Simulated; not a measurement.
## TeWSe (2H monolayer (Janus)): band edges against the vacuum level

How far do hybrids and GW move each band edge of TeWSe (2H monolayer (Janus)) on an absolute scale?

Program: an electronic-structure code. Level of theory: density functionals and G0W0, plane waves, PAW, Coulomb interaction cut off across the vacuum. Results are calculated unless marked as measured.

Report form: the programs' logs are mostly left out.

## (1) Starting point

The cell holds 3 atoms: 1 W, 1 Se and 1 Te. Cell: a = 3.381 Å, b = 3.381 Å, c = 30.200 Å, α = 90.0°, β = 90.0°, γ = 120.0°. Vacuum lies along c.

The structure was relaxed with PBEsol. The runs that relaxed it are not among those shown. Spin-orbit coupling is left out unless a step names it. The Coulomb interaction is cut off across the vacuum.

## (2) PBEsol, 6×6×1 mesh

The cheap functional maps the bands first; the places of the edges decide which points the dearer methods must see.

This step: DFT, PBEsol, plane waves, PAW; PAW set soft_1.

File input.yaml:

```yaml
crystal:
  lattice:
    - [3.3814410947, 0.0, 0.0]
    - [-1.6907205473, 2.9284138894, 0.0]
    - [0.0, 0.0, 30.2]
  atoms:
    - { symbol: W, position: [0.3333333333, 0.6666666667, 0.5041438532] }
    - { symbol: Se, position: [0.6666666667, 0.3333333333, 0.5577226774] }
    - { symbol: Te, position: [0.6666666667, 0.3333333333, 0.4422773226] }
  periodic: [true, true, false]
kpoints:
  mp_grid: { grid: [6, 6, 1] }
  band_path:
    path:
      - [0, 0, 0]
      - [0.5, 0, 0]
      - [0.3333333333333, 0.3333333333333, 0]
      - [0, 0, 0]
    npoints: 10
hamiltonian:
  xc: pbesol
  pseudopotentials: { kind: paw, paw: { folder: soft_1 }, xc_functional: pbe }
scf:
  occupations: { method: fermi_dirac, width: 0.02 }
  n_extra_bands: 5
output:
  eigenvalues: true
  write_density: true
  write_potential: true
  elf: true
  volumetric_format: npy
```

Run with:

```sh
$ dft run input.yaml --threads 4 --pin off --max-ram 17510MiB --backend cpu --events-out ev --progress --plain --runs-dir out
```

The job ended after 5.3 s (4 threads of Arm Neoverse V1, shared host; peak memory 0.59 GiB).

This step gave:

```yaml
filled_bands: 23
gap: 1.496 eV
valence_top_at: K
conduction_bottom_at: k = (0.200, 0.200, 0.000)
least_direct_gap: 1.497 eV
cell_height: 30.20 Å
thickness_between_outer_atoms: 3.486 Å
ionisation_potential_top_face: 5.329 eV
electron_affinity_top_face: 3.832 eV
```

The gap is indirect, with the least direct gap 0.000 eV higher.

Planar mean of the electrostatic potential energy against height above the sheet's middle:

height above the sheet's middle (Å), planar mean of the electrostatic potential energy (eV) and a bar from the least value:
```
       -8       -0.3 #############################
       -7       -0.3 #############################
       -6       -0.3 #############################
       -5       -0.3 #############################
       -4       -0.5 #############################
       -3       -2.5 #########################
       -2      -12.8 ########
       -1      -11.5 ##########
        0      -17.2 
        1      -10.8 ###########
        2       -7.6 ################
        3       -0.9 ############################
        4        0.3 ##############################
        5        0.3 ##############################
        6        0.3 ##############################
        7        0.3 ##############################
        8        0.3 ##############################
```

## (3) HSE06, 6×6×1 mesh

The screened hybrid is the usual rung above semilocal functionals: a quarter of exact exchange, cut off beyond a few ångström.

This step: DFT, HSE06, plane waves, PAW; PAW set soft_1.

input.yaml, the sections that differ from step 2:

```yaml
kpoints:
  mp_grid: { grid: [6, 6, 1] }
  band_path:
    path:
      - [0.0, 0.0, 0.0]
      - [0.5, 0.0, 0.0]
      - [0.3333333333, 0.3333333333, 0.0]
      - [0.2, 0.2, 0.0]
    npoints: 1
hamiltonian:
  xc: hse06
  pseudopotentials: { kind: paw, paw: { folder: soft_1 } }
scf:
  occupations: { method: fixed }
  n_extra_bands: 5
  convergence: { dr2_threshold: 1.0e-10 }
# crystal, output: as in step 2
```

It took 80 s on 4 threads; peak memory 4.4 GiB.

This step gave:

- gap: 1.959 eV
- valence top at: K
- conduction bottom at: k = (0.200, 0.200, 0.000)
- least direct gap: 1.964 eV
- cell height: 30.20 Å
- thickness between outer atoms: 3.486 Å
- ionisation potential (top face): 5.647 eV
- electron affinity (top face): 3.688 eV
- exact-exchange fraction: 0.25

The gap stands +0.46 eV against PBEsol.

## (4) PBE0, 6×6×1 mesh

PBE0 differs from HSE06 by long-range exchange, so the pair shows what that tail is worth.

This step: DFT, PBE0, plane waves, PAW; PAW set soft_1.

input.yaml, as its differences from that of step 3:

```diff
@@ -20,3 +20,3 @@
 hamiltonian:
-  xc: hse06
+  xc: pbe0
   pseudopotentials: { kind: paw, paw: { folder: soft_1 } }
@@ -25,8 +25,3 @@
   n_extra_bands: 5
-  convergence: { dr2_threshold: 1.0e-10 }
 output:
   eigenvalues: true
-  write_density: true
-  write_potential: true
-  elf: true
-  volumetric_format: npy
```

The job ended after 78 s (4 threads; peak memory 4.4 GiB; 4.9 min of CPU time).

Numbers from this step:

| Quantity | Value |
| --- | --- |
| gap | 2.618 eV |
| valence top at | K |
| conduction bottom at | K |
| least direct gap | 2.618 eV |
| ionisation potential (top face) | 5.981 eV |
| electron affinity (top face) | 3.362 eV |

The gap stands +1.12 eV against PBEsol, and the conduction bottom moves to (0.333, 0.333, 0.000).

## (5) G0W0@PBEsol, 118 bands, 6×6×1 mesh

Now the one-shot GW correction: screening in the RPA, then the self-energy of the levels asked for. This step takes PAW set soft_1 files.

This step: G0W0 on PBEsol, plane waves, PAW; PAW set soft_1.

File input.yaml:

```yaml
crystal:
  lattice:
    - [3.3814410947, 0.0, 0.0]
    - [-1.6907205473, 2.9284138894, 0.0]
    - [0.0, 0.0, 30.2]
  atoms:
    - { symbol: W, position: [0.3333333333, 0.6666666667, 0.5041438532] }
    - { symbol: Se, position: [0.6666666667, 0.3333333333, 0.5577226774] }
    - { symbol: Te, position: [0.6666666667, 0.3333333333, 0.4422773226] }
  periodic: [true, true, false]
kpoints:
  mp_grid: { grid: [6, 6, 1] }
hamiltonian:
  xc: pbesol
  pseudopotentials: { kind: paw, paw: { folder: soft_1 }, xc_functional: pbe }
scf:
  occupations: { method: fixed }
gw:
  n_empty_bands: 95
  ecut_chi: 27.0
  qp_bands: [v2, c2]
  qp_kpoints: band_edges
  screening: { model: contour_deformation }
```

It took 29 s on 4 threads; peak memory 1 GiB.

This step gave:

```
bands summed                                 : 118
plane waves in the screening matrix          : 115
G0W0 gap on the mesh                         : 2.021 eV
k of the valence top                         : 0.3333, 0.3333, 0
k of the conduction bottom                   : 0.1667, 0.1667, 0
starting gap on the mesh                     : 1.497 eV
least direct G0W0 gap on the computed points : 2.173 eV
```

The gap on the mesh goes from 1.50 eV to 2.02 eV, a correction of +0.52 eV, though a band edge has moved to another state.

## (6) G0W0@PBEsol, 292 bands, 6×6×1 mesh

Another rung: the empty bands reach about as high as the screening cutoff, so the two stay in balance.

input.yaml, as its differences from that of step 5:

```diff
@@ -18,4 +18,4 @@
 gw:
-  n_empty_bands: 95
-  ecut_chi: 27.0
+  n_empty_bands: 269
+  ecut_chi: 54.0
   qp_bands: [v2, c2]
```

Wall time 1.9 min (4 threads); peak memory 2.4 GiB; 7.3 min of CPU time.

This step gave:

```yaml
bands_summed: 292
plane_waves_in_the_screening_matrix: 241
g0w0_gap_on_the_mesh: 2.075 eV
k_of_the_valence_top: 0.3333, 0.3333, 0
k_of_the_conduction_bottom: 0.1667, 0.1667, 0
starting_gap_on_the_mesh: 1.497 eV
least_direct_g0w0_gap_on_the_computed_points: 2.168 eV
```

Against the run with 6×6×1 mesh, 95 empty bands, screening to 27 eV, PAW set soft_1 files, the gap moves by +0.05 eV.

## (7) G0W0@PBEsol, 602 bands, 6×6×1 mesh

input.yaml, as its differences from that of step 6:

```diff
@@ -17,5 +17,6 @@
   occupations: { method: fixed }
+  convergence: { dr2_threshold: 1.0e-10 }
 gw:
-  n_empty_bands: 269
-  ecut_chi: 54.0
+  n_empty_bands: 579
+  ecut_chi: 90.0
   qp_bands: [v2, c2]
```

Elapsed: 8.9 min, on 4 threads; peak memory 6.1 GiB; 35 min of CPU time.

Numbers from this step:

```
bands summed                                 : 602
plane waves in the screening matrix          : 605
G0W0 gap on the mesh                         : 2.087 eV
k of the valence top                         : 0.3333, 0.3333, 0
k of the conduction bottom                   : 0.1667, 0.1667, 0
starting gap on the mesh                     : 1.497 eV
least direct G0W0 gap on the computed points : 2.157 eV
```

Against the run with 6×6×1 mesh, 269 empty bands, screening to 54 eV, PAW set soft_1 files, the gap moves by +0.012 eV.

## (8) Edges on one scale

Energies in eV below the vacuum level of the top face. Times are wall times on 4 threads of Arm Neoverse V1, shared host, good to a factor of about two.

```csv
level,mesh,ionisation potential,electron affinity,difference,time
PBEsol,6×6×1,5.33,3.83,1.50,5.3 s
HSE06,6×6×1,5.65,3.69,1.96,80 s
PBE0,6×6×1,5.98,3.36,2.62,78 s
"G0W0@PBEsol, 118 bands",6×6×1,4.85,2.83,2.02,29 s
"G0W0@PBEsol, 292 bands",6×6×1,5.24,3.17,2.07,1.9 min
"G0W0@PBEsol, 602 bands",6×6×1,5.46,3.38,2.09,8.9 min
```

## (9) Results

| Item | Value |
| --- | --- |
| PBEsol | IP 5.33 eV, EA 3.83 eV |
| HSE06 | IP 5.65 eV, EA 3.69 eV |
| PBE0 | IP 5.98 eV, EA 3.36 eV |
| G0W0@PBEsol, 602 bands (short of the band limit) | IP 5.46 eV, EA 3.38 eV |
| estimated G0W0 limit | IP 5.67 eV, EA 3.57 eV |
| known limits | not at the basis limit; coarse mesh for a sheet; no spin-orbit coupling |

From 118 to 602 bands the ionisation potential grows by +0.61 eV while the gap changes by +0.07 eV. A line in one over the bands estimates limits of 5.67 eV and 3.57 eV; the pair below gives 5.51 eV for the first, so the estimate is still climbing and is likely low. The sheet has a dipole: the vacuum levels of its two faces differ (by 0.67 eV in one of the runs), so the bottom face's values shift. Absolute G0W0 levels, the valence edge above all, usually converge more slowly with bands than the gap, and all values hold for this one mesh. The mesh in the plane is coarse for a sheet; gap and any exciton binding can still move on denser ones. The many-body steps are scalar-relativistic: spin-orbit coupling is not in them.

[Paths, hosts, dates, memory and timing lines, banners, echoed tables and standing remarks are left out of the program output.]

[Logs are printed without paths, hosts, clocks, repeated set-up lines and the standing remarks that a program may print on its own settings, such as how far it seeks lower states.]

[Runs of the session that timed out or met a known fault of the program may be left out.]

[Cells called generated may have been cut or substituted from an entry of the Crystallography Open Database or the Materials Project.]

[Hosts, paths, dates, database ids (printed as entryN), source tags and the programs' standing remarks are cut or masked in the printed files.]
